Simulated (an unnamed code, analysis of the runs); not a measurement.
# From contact to tunnelling in a linear Ru chain, part 3 of 4

Aim: how does the conductance of a linear Ru chain fall as one bond is opened?

unnamed code; DFT LDA, plane waves, PAW; relaxation of a chain's period (the session's first sound run).

So far, conductance of the junction (G₀): step 4 (transmission between the leads, stretch of the bond -0.2 Å) 5.79. Also conductance of the lead as this run defines it (G₀): step 3 (the wire at its relaxed period) 6.00.

**5. The open system, stretch of the bond 0.3 Å**

Level of this step: DFT LDA, plane waves, PAW; transmission of a junction in a chain (unnamed code).

The bond is now opened by 0.3 Å, the other bonds kept.

The cell differs from the one that the last finished run ended in (c 25.462 → 25.962 Å).

input.yaml

```yaml
crystal:
  lattice:
    - [7.5, 0.0, 0.0]
    - [0.0, 7.5, 0.0]
    - [0.0, 0.0, 25.9616740585]
  atoms:
    - { symbol: Ru, position: [0.5, 0.5, 0.0] }
    - { symbol: Ru, position: [0.5, 0.5, 0.082370375] }
    - { symbol: Ru, position: [0.5, 0.5, 0.164740751] }
    - { symbol: Ru, position: [0.5, 0.5, 0.247111126] }
    - { symbol: Ru, position: [0.5, 0.5, 0.329481502] }
    - { symbol: Ru, position: [0.5, 0.5, 0.411851877] }
    - { symbol: Ru, position: [0.5, 0.5, 0.505777748] }
    - { symbol: Ru, position: [0.5, 0.5, 0.588148123] }
    - { symbol: Ru, position: [0.5, 0.5, 0.670518498] }
    - { symbol: Ru, position: [0.5, 0.5, 0.752888874] }
    - { symbol: Ru, position: [0.5, 0.5, 0.835259249] }
    - { symbol: Ru, position: [0.5, 0.5, 0.917629625] }
kpoints:
  mp_grid: { grid: [1, 1, 5] }
scf:
  occupations: { method: fermi_dirac, width: 0.05 }
hamiltonian:
  xc: lda
output:
  transmission:
    e_range: [-2, 2]
    de: 0.035
    kmesh: [1, 1]
    reduced_basis: true
    leads: [[11, 0]]
  dos: { projected: true, e_range: [-4, 3] }
  write_potential: true
  write_density: true
  volumetric_format: npy
```

Run with:

```sh
$ dft run input.yaml --threads 4 --pin off --max-ram 8192MiB --backend cpu --events-out ev --progress --plain --runs-dir out
```

Numbers of over 12 decimals in the logs are rounded to 6 here.

The program printed:

```text
[...]
Crystal: 12 atoms, lattice volume = 1460.344 Å³
Basis set: ecut = 420 eV, 28519 PW (Γ)
Bands: 116, of which v1, the nominal top of the filled ones, is band 96 counted from 1 (95 counted from 0)
Symmetry: 16 space group operations
[...]
k-points: 3 of 5
[...]
SCF iter   1: F=—  HF=-69042.351872 eV  |F-HF|=—  |Δ(HF+E_count)|=         —  Δρ=1.33e-2  dr2=2.13e0  ethr=1.77e-3  ⟨swp⟩=6.7  Hψ=1373  notcnv=0
[...]
SCF iter  10: F=-69042.085013 eV  HF=-69042.085013 eV  |F-HF|=3.46e-8  |Δ(HF+E_count)|=   1.56e-8  Δρ=1.27e-6  dr2=5.01e-8  ethr=5.21e-11  ⟨swp⟩=10.0  Hψ=897  notcnv=0
SCF 1 converged in 10 iterations: F = -69042.085013 eV  dr2 = 5.01e-8
[...]
transmission: 33 of 198 steps passed
transmission: 66 of 198 steps passed
[...]
transmission: 198 of 198 steps passed
SCF converged after 10 iterations
Free energy (F): -69042.085013 eV
[...]
Internal energy: -69041.776396 eV  (E = F + TS)
E sigma→0 (E₀):  -69041.930705 eV
Entropy (-TS):   -0.308617 eV (-25.718 meV/atom)
Fermi energy:    -2.148901 eV
[...]
--- Band table (eV) ---
  k-point 0: bands = [... 92 lower, -2.3984, -2.3957, -2.3556, -2.3556, -2.0630, -2.0617, -2.0337, -2.0324, ... 16 higher]
  k-point 1: bands = [... 92 lower, -2.3338, -2.3316, -2.1097, -2.1082, -2.1069, -2.1069, -2.0899, -1.9967, ... 16 higher]
  k-point 2: bands = [... 92 lower, -2.3040, -2.2560, -2.2540, -2.1749, -2.1732, -2.0832, -1.9610, -1.9599, ... 16 higher]
--- Transmission ---
  basis      : 497 plane waves across, 33 finite elements along
  points     : 1, standing for a mesh of 1 x 1
[...]
filled         : 3.4 meV over the level at which it is neutral
    channels       : 6.000000e0 a spin
[...]
junction   : crystal 0 to crystal 0, -0.37 to 23.45 Å
    transmission   : 5.384539e0 a spin
[...]
conductance    : 7.4054e14 S/m² at 300 K (7.4047e14 on every other energy)
[...]
resistance     : 1.4040e-4 Ω µm² beyond half of each lead's own
```

Run time: 20 s. Hardware: 4 threads of Intel Xeon 6975P-C (Granite Rapids), shared host; peak memory 2.5 GiB.

This step gave:

| Quantity | Value |
| --- | --- |
| energy at zero smearing | -69041.9307 eV |
| transmission at the energy nearest the Fermi level, one spin | 5.385 |
| step of the lead's Hamiltonian | 3.8 meV |
| conductance of the junction | 5.376 G₀ |

Table of transmission, one spin by energy, zero at the Fermi level:

| energy (eV) | transmission, one spin |
| --- | --- |
| -2.00 | 2.22 |
| -1.90 | 2.26 |
| -1.79 | 2.29 |
| -1.69 | 2.34 |
| -1.58 | 2.61 |
| -1.48 | 2.89 |
| -1.37 | 3.21 |
| -1.23 | 3.46 |
| -1.12 | 3.64 |
| -1.02 | 3.84 |
| -0.92 | 4.04 |
| -0.81 | 4.24 |
| -0.70 | 4.44 |
| -0.60 | 4.64 |
| -0.49 | 4.85 |
| -0.39 | 5.06 |
| -0.28 | 5.23 |
| -0.18 | 5.33 |
| -0.07 | 5.38 |
| -0.04 | 5.39 |
| -0.01 | 5.38 |
| 0.07 | 5.36 |
| 0.17 | 5.16 |
| 0.28 | 3.54 |
| 0.38 | 3.55 |
| 0.48 | 3.54 |
| 0.59 | 3.54 |
| 0.69 | 3.53 |
| 0.80 | 3.52 |
| 0.91 | 3.51 |
| 1.01 | 3.49 |
| 1.11 | 3.48 |
| 1.22 | 3.46 |
| 1.36 | 3.43 |
| 1.47 | 3.40 |
| 1.57 | 3.37 |
| 1.68 | 3.33 |
| 1.78 | 3.27 |
| 1.89 | 3.18 |
| 1.99 | 3.03 |

Projected DOS an atom over height of the atomic layer and energy from the Fermi level. Layers: Ru Ru Ru Ru Ru Ru Ru Ru Ru Ru Ru Ru (hydrogen named only where alone); broadened by a Gaussian of 0.15 eV, since few k-points sample the long cell.

Ten even steps from '0' (0.13 states/eV) to '9' (4.36 states/eV), each cell a mean:
```
111111111111
101222210122
111222211111
111111111111
443344334433
676688667666
554688645555
454377345455
546277264555
455477455455
574766747566
878966987877
779744797777
222111122222
101011010111
102022020111
000011000000
020111102011
020122102022
110111101100
210211201200
100100100100
```
Columns: height of the atomic layer (Å) from 2.14 to 26.0 (not evenly spaced); rows upwards: energy from the Fermi level (eV) from -3.98 to 1.47.

The conductance is 5.38 G₀, with 6 channels a spin open in the lead. The conductance is 0.93 times that of the last run that gave one. The lead's Hamiltonian steps by 3.8 meV, which the program lets pass, though it counts in the error estimate.

**6. Conductance and thermopower from T(E)**

This step: Landauer integrals over the computed T(E), interpolated linearly between its energies (analysis of the runs above).

Conductance and thermopower are moments of T(E) over the thermal window; sliding the window along E stands for a gate that leaves T(E) rigid.

Numbers from this step:

* conductance at 300 K, interpolated from T(E): 5.375 G₀
* thermopower at 300 K: 0.3661 μV/K
* Lorenz number over L0: 0.9932

T(E) held rigid; rough near sharp steps of T(E). Table of conductance at 300 K by shift of the leads' level:

```csv
shift of the leads' level (eV),conductance at 300 K (G₀)
-1.65,2.46
-1.55,2.67
-1.40,3.12
-1.30,3.33
-1.20,3.51
-1.10,3.69
-0.95,3.98
-0.85,4.17
-0.75,4.36
-0.65,4.54
-0.50,4.84
-0.40,5.04
-0.30,5.20
-0.15,5.34
-0.05,5.38
0.05,5.35
0.15,5.14
0.30,3.73
0.40,3.55
0.50,3.54
0.65,3.54
0.75,3.53
0.85,3.51
0.95,3.50
1.10,3.48
1.20,3.46
1.30,3.44
1.40,3.42
1.55,3.38
1.65,3.34
```

T(E) held rigid; rough near sharp steps of T(E). Table of thermopower at 300 K by shift of the leads' level:

shift of the leads' level (eV), thermopower at 300 K (μV/K) and a bar from the least value:
```
    -1.65       -6.1 #
    -1.55       -6.4 
    -1.40       -6.2 
    -1.30       -4.1 ####
    -1.20       -3.6 #####
    -1.10       -3.7 #####
    -0.95       -3.6 #####
    -0.85       -3.3 #####
    -0.75       -3.2 #####
    -0.65       -3.1 #####
    -0.50       -3.0 ######
    -0.40       -2.6 ######
    -0.30       -1.9 #######
    -0.15       -0.8 #########
    -0.05       -0.1 ##########
     0.05        1.2 ############
     0.15        6.7 #####################
     0.30       12.0 ##############################
     0.40        0.7 ############
     0.50        0.1 ###########
     0.65        0.2 ###########
     0.75        0.2 ###########
     0.85        0.3 ###########
     0.95        0.3 ###########
     1.10        0.3 ###########
     1.20        0.4 ###########
     1.30        0.4 ###########
     1.40        0.5 ###########
     1.55        0.7 ############
     1.65        1.0 ############
```

The two levels move by half the bias each and T(E) is held rigid. Current from the zero-bias T(E) against bias:

```csv
bias (V),current from the zero-bias T(E) (μA)
0.000,0
0.100,41.6
0.200,83.1
0.300,124
0.400,164
0.500,202
0.600,238
0.700,272
0.800,305
0.900,338
1.000,371
1.100,403
1.200,435
1.300,467
1.400,498
1.500,528
1.600,559
1.700,589
1.800,618
1.900,647
2.000,676
```

By hand, Mott's formula: S = −(π²k²T/3e) d ln T/dE, and π²k²T/3e = 7.33 μV/K × eV at 300 K. The computed T is 5.38 at -0.075 eV and 5.36 at +0.065 eV, so d ln T/dE ≈ -0.0291 per eV and S ≈ 0.213 μV/K, against 0.366 from the integrals.

The thermopower is 0.366 μV/K. The Lorenz ratio is 0.99, where the Wiedemann-Franz law gives 1. Moving the level by up to 0.1 eV either way gives -0.46 to 2.9 μV/K.

**7. Transmission, stretch of the bond 0.7 Å**

This step: DFT LDA, plane waves, PAW; transmission of a junction in a chain (unnamed code).

The bond is now opened by 0.7 Å, the other bonds kept.

The cell differs from the one that the last finished run ended in (c 25.962 → 26.362 Å).

input.yaml, the sections that differ from step 5:

```yaml
crystal:
  lattice:
    - [7.5, 0.0, 0.0]
    - [0.0, 7.5, 0.0]
    - [0.0, 0.0, 26.3616740585]
  atoms:
    - { symbol: Ru, position: [0.5, 0.5, 0.0] }
    - { symbol: Ru, position: [0.5, 0.5, 0.081120525] }
    - { symbol: Ru, position: [0.5, 0.5, 0.16224105] }
    - { symbol: Ru, position: [0.5, 0.5, 0.243361575] }
    - { symbol: Ru, position: [0.5, 0.5, 0.3244821] }
    - { symbol: Ru, position: [0.5, 0.5, 0.405602625] }
    - { symbol: Ru, position: [0.5, 0.5, 0.51327685] }
    - { symbol: Ru, position: [0.5, 0.5, 0.594397375] }
    - { symbol: Ru, position: [0.5, 0.5, 0.6755179] }
    - { symbol: Ru, position: [0.5, 0.5, 0.756638425] }
    - { symbol: Ru, position: [0.5, 0.5, 0.83775895] }
    - { symbol: Ru, position: [0.5, 0.5, 0.918879475] }
# kpoints, scf, hamiltonian, output: as in step 5
```

The program printed:

```text
[...]
Crystal: 12 atoms, lattice volume = 1482.844 Å³
Basis set: ecut = 420 eV, 28993 PW (Γ)
Bands: 116, of which v1, the nominal top of the filled ones, is band 96 counted from 1 (95 counted from 0)
Symmetry: 16 space group operations
[...]
k-points: 3 of 5
[...]
basis      : 497 plane waves across, 33 finite elements along
  points     : 1, standing for a mesh of 1 x 1
[...]
filled         : 6.6 meV over the level at which it is neutral
    channels       : 6.000000e0 a spin
[...]
junction   : crystal 0 to crystal 0, -0.37 to 23.85 Å
    transmission   : 3.288334e0 a spin
[...]
conductance    : 4.4945e14 S/m² at 300 K (4.4923e14 on every other energy)
[...]
resistance     : 1.0150e-3 Ω µm² beyond half of each lead's own
[key lines of the parts left out:]
SCF converged after 11 iterations
Free energy (F): -69041.315014 eV
Fermi energy:    -2.169923 eV
```

The job ended after 21 s (4 threads; peak memory 2.6 GiB; 75 s of CPU time).

The conductance is 3.26 G₀, with 6 channels a spin open in the lead. The conductance is 0.61 times that of the last run that gave one. The lead's Hamiltonian steps by 11.1 meV, which the program lets pass, though it counts in the error estimate.

**8. Transmission, stretch of the bond 1.2 Å**

The bond is now opened by 1.2 Å, the other bonds kept.

The cell differs from the one that the last finished run ended in (c 26.362 → 26.862 Å).

input.yaml, the sections that differ from step 7:

```yaml
crystal:
  lattice:
    - [7.5, 0.0, 0.0]
    - [0.0, 7.5, 0.0]
    - [0.0, 0.0, 26.8616740585]
  atoms:
    - { symbol: Ru, position: [0.5, 0.5, 0.0] }
    - { symbol: Ru, position: [0.5, 0.5, 0.079610557] }
    - { symbol: Ru, position: [0.5, 0.5, 0.159221114] }
    - { symbol: Ru, position: [0.5, 0.5, 0.238831671] }
    - { symbol: Ru, position: [0.5, 0.5, 0.318442229] }
    - { symbol: Ru, position: [0.5, 0.5, 0.398052786] }
    - { symbol: Ru, position: [0.5, 0.5, 0.522336657] }
    - { symbol: Ru, position: [0.5, 0.5, 0.601947214] }
    - { symbol: Ru, position: [0.5, 0.5, 0.681557771] }
    - { symbol: Ru, position: [0.5, 0.5, 0.761168329] }
    - { symbol: Ru, position: [0.5, 0.5, 0.840778886] }
    - { symbol: Ru, position: [0.5, 0.5, 0.920389443] }
# kpoints, scf, hamiltonian, output: as in step 7
```

The program printed:

```text
[...]
Crystal: 12 atoms, lattice volume = 1510.969 Å³
Basis set: ecut = 420 eV, 29577 PW (Γ)
Bands: 116, of which v1, the nominal top of the filled ones, is band 96 counted from 1 (95 counted from 0)
Symmetry: 16 space group operations
[...]
k-points: 3 of 5
[...]
basis      : 497 plane waves across, 34 finite elements along
  points     : 1, standing for a mesh of 1 x 1
[...]
filled         : 9.8 meV over the level at which it is neutral
    channels       : 6.000000e0 a spin
[...]
junction   : crystal 0 to crystal 0, -0.37 to 24.35 Å
    transmission   : 1.539869e0 a spin
[...]
conductance    : 2.1121e14 S/m² at 300 K (2.1116e14 on every other energy)
[...]
resistance     : 3.5247e-3 Ω µm² beyond half of each lead's own
[key lines of the parts left out:]
SCF converged after 12 iterations
Free energy (F): -69040.629092 eV
Fermi energy:    -2.193936 eV
```

The job ended after 22 s (4 threads; peak memory 2.6 GiB; 78 s of CPU time).

The conductance is 1.53 G₀, with 6 channels a spin open in the lead. The conductance is 0.47 times that of the last run that gave one. The lead's Hamiltonian steps by 23.0 meV, which the program lets pass, though it counts in the error estimate.

**9. Transmission between the leads, stretch of the bond 1.8 Å**

The bond is now opened by 1.8 Å, the other bonds kept.

The cell differs from the one that the last finished run ended in (c 26.862 → 27.462 Å).

input.yaml

```yaml
crystal:
  lattice:
    - [7.5, 0.0, 0.0]
    - [0.0, 7.5, 0.0]
    - [0.0, 0.0, 27.4616740585]
  atoms:
    - { symbol: Ru, position: [0.5, 0.5, 0.0] }
    - { symbol: Ru, position: [0.5, 0.5, 0.077871175] }
    - { symbol: Ru, position: [0.5, 0.5, 0.155742351] }
    - { symbol: Ru, position: [0.5, 0.5, 0.233613526] }
    - { symbol: Ru, position: [0.5, 0.5, 0.311484702] }
    - { symbol: Ru, position: [0.5, 0.5, 0.389355877] }
    - { symbol: Ru, position: [0.5, 0.5, 0.532772947] }
    - { symbol: Ru, position: [0.5, 0.5, 0.610644123] }
    - { symbol: Ru, position: [0.5, 0.5, 0.688515298] }
    - { symbol: Ru, position: [0.5, 0.5, 0.766386474] }
    - { symbol: Ru, position: [0.5, 0.5, 0.844257649] }
    - { symbol: Ru, position: [0.5, 0.5, 0.922128825] }
kpoints:
  mp_grid: { grid: [1, 1, 5] }
scf:
  occupations: { method: fermi_dirac, width: 0.05 }
hamiltonian:
  xc: lda
output:
  transmission:
    e_range: [-2, 2]
    de: 0.035
    kmesh: [1, 1]
    reduced_basis: true
    leads: [[11, 0]]
  dos: { projected: true, e_range: [-4, 3] }
  write_potential: true
  write_density: true
  volumetric_format: npy
  elf: true
```

The program printed:

```text
[...]
Crystal: 12 atoms, lattice volume = 1544.719 Å³
Basis set: ecut = 420 eV, 30243 PW (Γ)
Bands: 116, of which v1, the nominal top of the filled ones, is band 96 counted from 1 (95 counted from 0)
Symmetry: 16 space group operations
[...]
k-points: 3 of 5
[...]
basis      : 497 plane waves across, 35 finite elements along
  points     : 1, standing for a mesh of 1 x 1
[...]
filled         : 8.6 meV over the level at which it is neutral
    channels       : 6.000000e0 a spin
[...]
junction   : crystal 0 to crystal 0, -0.37 to 24.95 Å
    transmission   : 8.474372e-1 a spin
[...]
conductance    : 1.1672e14 S/m² at 300 K (1.1673e14 on every other energy)
[...]
resistance     : 7.3572e-3 Ω µm² beyond half of each lead's own
[key lines of the parts left out:]
SCF converged after 12 iterations
Free energy (F): -69040.157559 eV
Fermi energy:    -2.218492 eV
```

The job ended after 22 s (4 threads; peak memory 2.7 GiB).

The conductance is 0.847 G₀, with 6 channels a spin open in the lead. The conductance is 0.55 times that of the last run that gave one. The lead's Hamiltonian steps by 33.2 meV, which the program calls too much for a lead.

**10. Landauer integrals**

This step: Landauer integrals over the computed T(E), interpolated linearly between its energies (analysis of the runs above).

Numbers from this step:

```
conductance at 300 K, interpolated from T(E) : 0.8473 G₀
thermopower at 300 K                         : -1.438 μV/K
Lorenz number over L0                        : 0.9951
```

T(E) held rigid; rough near sharp steps of T(E). Table of conductance at 300 K by shift of the leads' level:

shift of the leads' level (eV), conductance at 300 K (G₀) and a bar:
```
    -1.65       0.06 
    -1.55       0.08 #
    -1.45       0.18 ####
    -1.40       0.21 #####
    -1.30       0.25 ######
    -1.20       0.29 #######
    -1.10       0.33 ########
    -1.05       0.35 #########
    -0.95       0.39 ##########
    -0.85       0.44 ###########
    -0.75       0.49 #############
    -0.65       0.55 ###############
    -0.60       0.57 ###############
    -0.50       0.63 #################
    -0.40       0.69 ###################
    -0.30       0.74 ####################
    -0.20       0.79 ######################
    -0.15       0.81 ######################
    -0.05       0.84 #######################
     0.05       0.85 ########################
     0.15       0.86 ########################
     0.20       0.86 ########################
     0.30       0.87 ########################
     0.40       0.89 #########################
     0.50       0.90 #########################
     0.60       0.92 ##########################
     0.65       0.92 ##########################
     0.75       0.94 ##########################
     0.85       0.95 ###########################
     0.95       0.97 ###########################
     1.05       0.98 ###########################
     1.10       0.99 ############################
     1.20       1.00 ############################
     1.30       1.02 #############################
     1.40       1.03 #############################
     1.45       1.04 #############################
     1.55       1.05 ##############################
     1.65       1.07 ##############################
```

T(E) held rigid; rough near sharp steps of T(E). Table of thermopower at 300 K by shift of the leads' level:

```
shift of the leads' level (eV)  thermopower at 300 K (μV/K)
                          -1.6                        -23.6
                          -1.4                        -19.6
                          -1.2                        -9.12
                          -1.0                        -8.41
                          -0.8                        -8.35
                          -0.6                        -7.43
                          -0.4                        -5.80
                          -0.2                        -3.96
                           0.0                        -1.44
                           0.2                       -0.435
                           0.4                        -1.26
                           0.6                        -1.19
                           0.8                        -1.11
                           1.0                        -1.06
                           1.2                        -1.05
                           1.4                        -1.02
                           1.6                       -0.943
```

The two levels move by half the bias each and T(E) is held rigid. The current from the zero-bias T(E) by bias:

```csv
bias (V),current from the zero-bias T(E) (μA)
0.000,0
0.100,6.56
0.200,13.1
0.300,19.6
0.400,26.0
0.500,32.4
0.600,38.7
0.700,44.9
0.800,51.0
0.900,57.1
1.000,63.1
1.100,69.0
1.200,74.8
1.300,80.6
1.400,86.2
1.500,91.8
1.600,97.3
1.700,103
1.800,108
1.900,113
2.000,119
```

The thermopower is -1.44 μV/K. The Lorenz ratio is 1.00, where the Wiedemann-Franz law gives 1. Moving the level by up to 0.1 eV either way gives -2.5 to -0.49 μV/K.

(Part 3 of 4 ends here.)

[Logs are printed without paths, hosts, clocks, repeated set-up lines and the standing remarks that a program may print on its own settings, such as how far it seeks lower states.]

[Hosts, paths, dates, database ids (printed as entryN), source tags and the programs' standing remarks are cut or masked in the printed files.]
